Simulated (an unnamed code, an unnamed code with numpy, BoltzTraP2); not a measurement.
# KCuI2 (invented, CuAu-ordered zincblende type): band edges, effective masses and transport, part 2 of 3

How do electrons and holes move in KCuI2 (invented, CuAu-ordered zincblende type)? Find the band edges, their curvature and the transport coefficients against doping.

unnamed code; DFT PBE, scalar-relativistic, plane waves, PAW.

So far. Step 6 (Band mesh and path): The path shows an indirect gap of 1.50 eV (valence top between M and Γ, conduction bottom at Γ). The least direct gap is 1.53 eV. Step 9 (Effective masses): The refined gap is 1.505 eV, 4 meV under the value on the ground-state mesh, which misses an extremum. Spin–orbit coupling is left out, and with these heavy atoms it can move the edges and change the masses.

### 10. Transport from the interpolated bands

The bands are interpolated by star functions and summed on a fine mesh. With rigid bands and one relaxation time τ, the Seebeck coefficient is free of τ and the conductivities scale with it.

This step: DFT PBE, scalar-relativistic, plane waves, PAW (unnamed code with numpy post-processing).

This step gave:

* hole density-of-states mass at 300 K: 8.26 m_e, all valleys
* electron density-of-states mass at 300 K: 0.294 m_e, all valleys; rough where light
* gap used: 1.505 eV

Rigid bands, constant relaxation time; rows that the mesh does not resolve are left out; y agrees with x. Transport, by row, the first 40 of 47 rows:

```
T (K)  doping (cm^-3, + holes)  mu - E_VBM (eV)  S x (uV/K)  S z (uV/K)  sigma/tau x (1/(Ω m s))  sigma/tau z (1/(Ω m s))  kappa_e/tau x (W/(m K s))  kappa_e/tau z (W/(m K s))  S² sigma/tau x (W/(m K² s))  S² sigma/tau z (W/(m K² s))  R_H, B along z (cm³/C)  Lorenz number (1e-8 V²/K²)  conductivity mass (m_e)  minority/majority carriers  mean S with tau ~ 1/DOS (uV/K)
  300                 -1.00e21            2.359       -12.6       -10.9                  4.92e19                  4.47e19                    3.63e14                    3.25e14                       7.83e9                       5.34e9                -0.00464                        2.45                    0.591                    1.40e-40                             4.4
  300                 -3.00e20            1.966       -22.7       -22.6                  2.06e19                  1.87e19                    1.49e14                    1.36e14                      1.06e10                       9.58e9                 -0.0198                        2.41                    0.423                    1.80e-33                              -7
  300                 -1.00e20            1.747       -43.3       -44.1                  8.18e18                  7.37e18                    5.77e13                    5.19e13                      1.53e10                      1.43e10                 -0.0617                        2.35                    0.356                    2.70e-29                           -22.6
  300                 -3.00e19            1.615         -88       -90.1                  2.72e18                  2.39e18                    1.78e13                    1.57e13                      2.11e10                      1.95e10                  -0.208                        2.18                    0.324                    1.40e-26                           -55.2
  300                 -1.00e19             1.55      -153.4      -155.9                  9.48e17                  8.20e17                    5.71e12                    4.99e12                      2.23e10                      1.99e10                  -0.625                        2.01                    0.311                    5.50e-25                          -109.1
  300                 -3.00e18            1.504      -244.1      -246.7                  2.90e17                  2.49e17                    1.65e12                    1.44e12                      1.73e10                      1.51e10                   -2.09                        1.91                    0.306                    1.10e-23                          -193.9
  300                 -1.00e18            1.471      -334.7      -337.3                  9.74e16                  8.33e16                    5.43e11                    4.72e11                      1.09e10                       9.47e9                   -6.26                        1.87                    0.304                    1.10e-22                          -282.3
  300                 -1.00e17             1.41      -531.2      -533.8                  9.77e15                  8.34e15                    5.39e10                    4.69e10                       2.76e9                       2.38e9                   -62.6                        1.85                    0.303                    1.20e-20                          -477.7
  300                  1.00e17           0.2247       948.4       906.7                  1.18e15                  9.28e13                     5.34e9                     3.68e8                       1.06e9                     76300000                    45.7                         1.5                     3.45                    1.20e-20                           931.6
  300                  1.00e18           0.1652         750       708.3                  1.18e16                  9.28e14                    5.34e10                     3.68e9                       6.64e9                       4.66e8                    4.57                         1.5                     3.45                    1.20e-22                           733.2
  300                  3.00e18           0.1367       655.3       613.7                  3.54e16                  2.78e15                    1.60e11                    1.10e10                      1.52e10                       1.05e9                    1.52                         1.5                     3.45                    1.40e-23                           638.5
  300                  1.00e19           0.1055       551.6         510                  1.18e17                  9.25e15                    5.34e11                    3.68e10                      3.59e10                       2.41e9                   0.456                         1.5                     3.45                    1.20e-24                           534.8
  300                  3.00e19           0.0768         457       415.7                  3.54e17                  2.76e16                    1.61e12                    1.11e11                      7.39e10                       4.76e9                   0.151                        1.51                     3.45                    1.40e-25                           440.3
  300                  1.00e20           0.0446       353.5         313                  1.18e18                  8.99e16                    5.40e12                    3.69e11                      1.47e11                       8.81e9                  0.0447                        1.52                     3.46                    1.20e-26                           337.2
  300                  3.00e20           0.0131       259.7       221.5                  3.51e18                  2.54e17                    1.65e13                    1.11e12                      2.37e11                      1.25e10                  0.0143                        1.57                     3.49                    1.20e-27                           243.8
  300                  1.00e21          -0.0297       159.1       130.1                  1.15e19                  7.21e17                    5.93e13                    3.72e12                      2.92e11                      1.22e10                  0.0037                        1.72                     3.56                    6.60e-29                           142.5
  600                 -1.00e21            2.348       -29.9         -22                  4.90e19                  4.38e19                    7.67e14                    6.18e14                      4.39e10                      2.13e10                -0.00456                        2.53                    0.596                    2.90e-20                            12.9
  600                 -3.00e20            1.959       -45.2       -45.5                  2.03e19                  1.85e19                    2.85e14                    2.59e14                      4.15e10                      3.81e10                 -0.0198                        2.34                    0.429                    1.80e-16                           -14.9
  600                 -1.00e20            1.736         -84         -85                  7.98e18                  7.20e18                    1.05e14                    9.41e13                      5.63e10                      5.21e10                 -0.0617                        2.18                    0.365                    4.00e-14                           -47.3
  600                 -3.00e19            1.594      -153.6      -155.7                  2.61e18                  2.32e18                    3.12e13                    2.78e13                      6.16e10                      5.62e10                  -0.208                           2                    0.336                    2.10e-12                          -107.7
  600                 -1.00e19             1.51      -235.1      -237.8                  8.99e17                  7.90e17                    1.02e13                    9.04e12                      4.97e10                      4.47e10                  -0.625                         1.9                    0.327                    3.10e-11                          -183.4
  600                 -3.00e18            1.438      -333.7      -336.6                  2.73e17                  2.39e17                    3.03e12                    2.68e12                      3.04e10                      2.71e10                   -2.09                        1.85                    0.323                    4.20e-10                          -279.4
  600                 -1.00e18            1.379      -426.8      -429.7                  9.14e16                  7.98e16                    1.01e12                    8.89e11                      1.66e10                      1.47e10                   -6.26                        1.84                    0.322                     4.00e-9                          -371.7
  600                 -1.00e17            1.258      -624.5      -627.5                  9.15e15                  7.99e15                    1.00e11                    8.87e10                       3.57e9                       3.15e9                   -62.6                        1.84                    0.321                     4.10e-7                            -569
  600                  1.00e17           0.4977        1016       982.2                  1.09e15                  6.41e13                     9.42e9                     4.48e8                       1.12e9                     61800000                    33.5                        1.43                     3.77                     4.10e-7                           990.6
  600                  1.00e18           0.3787       817.4       783.9                  1.09e16                  6.41e14                    9.41e10                     4.32e9                       7.28e9                       3.94e8                    3.35                        1.43                     3.77                     4.10e-9                           793.7
  600                  3.00e18           0.3219       722.7       689.3                  3.27e16                  1.92e15                    2.82e11                    1.30e10                      1.71e10                       9.13e8                    1.12                        1.43                     3.77                    4.60e-10                           699.1
  600                  1.00e19           0.2595         619       585.6                  1.09e17                  6.40e15                    9.41e11                    4.32e10                      4.18e10                       2.19e9                   0.334                        1.43                     3.77                    4.10e-11                           595.3
  600                  3.00e19           0.2024       524.4         491                  3.27e17                  1.92e16                    2.82e12                    1.29e11                      8.98e10                       4.62e9                   0.111                        1.43                     3.77                    4.50e-12                           500.7
  600                  1.00e20           0.1392       420.7       387.6                  1.09e18                  6.34e16                    9.44e12                    4.31e11                      1.93e11                       9.52e9                  0.0331                        1.44                     3.78                    4.00e-13                             397
  600                  3.00e20           0.0797       326.5         294                  3.25e18                  1.86e17                    2.85e13                    1.28e12                      3.46e11                      1.61e10                  0.0108                        1.46                     3.79                    4.20e-14                           302.6
  600                  1.00e21           0.0079       224.4       193.8                  1.07e19                  5.78e17                    9.73e13                    4.14e12                      5.37e11                      2.17e10                   0.003                        1.51                     3.86                    3.20e-15                           200.2
  900                 -3.00e20            1.946       -67.9       -67.7                  1.99e19                  1.80e19                    4.07e14                    3.62e14                      9.17e10                      8.26e10                 -0.0197                        2.26                    0.439                    1.10e-10                           -24.7
  900                 -1.00e20            1.717      -119.5      -120.5                  7.71e18                  6.96e18                    1.44e14                    1.29e14                      1.10e11                      1.01e11                 -0.0616                        2.06                    0.378                     6.30e-9                           -72.1
  900                 -3.00e19            1.558      -200.8      -202.8                  2.49e18                  2.22e18                    4.29e13                    3.83e13                      1.00e11                      9.14e10                  -0.208                        1.91                    0.352                     1.60e-7                            -148
  900                 -1.00e19            1.452      -287.8      -290.1                  8.51e17                  7.55e17                    1.42e13                    1.26e13                      7.04e10                      6.36e10                  -0.625                        1.85                    0.344                     1.90e-6                            -232
  900                 -3.00e18            1.351      -388.6      -391.1                  2.58e17                  2.28e17                    4.24e12                    3.77e12                      3.89e10                      3.49e10                   -2.09                        1.83                    0.341                     2.40e-5                          -331.6
  900                 -1.00e18            1.264      -482.3      -484.9                  8.61e16                  7.62e16                    1.42e12                    1.26e12                      2.00e10                      1.79e10                   -6.26                        1.83                     0.34                     2.20e-4                            -425
  900                 -1.00e17            1.086      -673.6      -680.9                  8.83e15                  7.80e15                    2.27e11                    1.32e11                       4.01e9                       3.61e9                     -61                        2.55                    0.339                       0.021                            -621
  900                  1.00e17           0.7865       730.5      -536.2                  1.21e15                  2.16e14                    6.16e11                    1.47e11                       6.44e8                     62100000                     -51                        58.3                     3.29                       0.021                            -875
```

Mean of the diagonal. Table of Seebeck coefficient by p-type doping:

```
p-type doping (cm^-3)  300 K (μV/K)  600 K (μV/K)  900 K (μV/K)
               1.0e17           934          1005           308
               1.0e18           736           806           816
               3.0e18           641           712           743
               1.0e19           538           608           642
               3.0e19           443           513           547
               1.0e20           340           410           444
               3.0e20           247           316           349
               1.0e21           150           214           246
```

The density of states has structure finer than the step of the table below, so its rows give means over 0.1 eV, whole bins alone (the curve runs from -1.5 to 3 eV). Peaks (eV: height): -1.00: 31.8, -0.80: 13.9, -0.60: 15.4, -0.24: 10.8.

Density of states against energy, zero at the valence-band maximum; means over each step:

energy (eV), density of states (states/eV/cell) and a bar:
```
     -1.1        0.0 
     -1.0       16.6 ##############################
     -0.9       12.3 ######################
     -0.8       10.4 ###################
     -0.7        7.6 ##############
     -0.6       12.8 #######################
     -0.5        7.3 #############
     -0.4        6.5 ############
     -0.3        8.2 ###############
     -0.2        9.8 ##################
     -0.1        6.2 ###########
      0.0        2.2 ####
      0.1        0.0 
      0.2        0.0 
      0.3        0.0 
      0.4        0.0 
      0.5        0.0 
      0.6        0.0 
      0.7        0.0 
      0.8        0.0 
      0.9        0.0 
      1.0        0.0 
      1.1        0.0 
      1.2        0.0 
      1.3        0.0 
      1.4        0.0 
      1.5        0.0 
      1.6        0.1 
      1.7        0.1 
      1.8        0.1 
      1.9        0.2 
      2.0        0.2 
      2.1        0.3 
      2.2        0.3 #
      2.3        0.4 #
      2.4        0.5 #
      2.5        0.8 ##
      2.6        1.5 ###
      2.7        1.6 ###
      2.8        1.4 ###
      2.9        1.3 ##
```

Settings: bands on 12×12×8 points, 924 star functions (5 a point), sums on 72×72×48; no shift of the gap.

The thermal density-of-states mass of electrons, 0.29 mₑ, agrees with 0.29 mₑ from the curvature and the valley count.

Wall times in the study that this comes from, which may hold more runs than are used here (unnamed code, PBE, KCuI2, 4 atoms, cutoff 420 eV), all on 2 threads of AMD EPYC 9R45 (Zen 5), shared host:

| run | k-mesh | dense mesh | runs | wall time |
| --- | --- | --- | --- | --- |
| SCF | 4×4×4 | – | 1 | 1.5 s |
| cell relaxation | 4×4×4 | – | 1 | 14 s |
| cell relaxation | 6×6×4 | – | 2 | 5.8 to 16 s each |
| SCF, dense-mesh levels and bands, from a saved state | 6×6×4 | 12×12×8 | 1 | 14 s |
| SCF and states at listed k-points, from a saved state | 6×6×4 | – | 3 | 3.5 to 16 s each |

(Part 2 of 3 ends here.)

[Launcher and loader lines and one remark on files are left out of these logs.]

[Logs are printed without paths, hosts, clocks, repeated set-up lines and the standing remarks that a program may print on its own settings, such as how far it seeks lower states.]

[Hosts, paths, dates, database ids (printed as entryN), source tags and the programs' standing remarks are cut or masked in the printed files.]
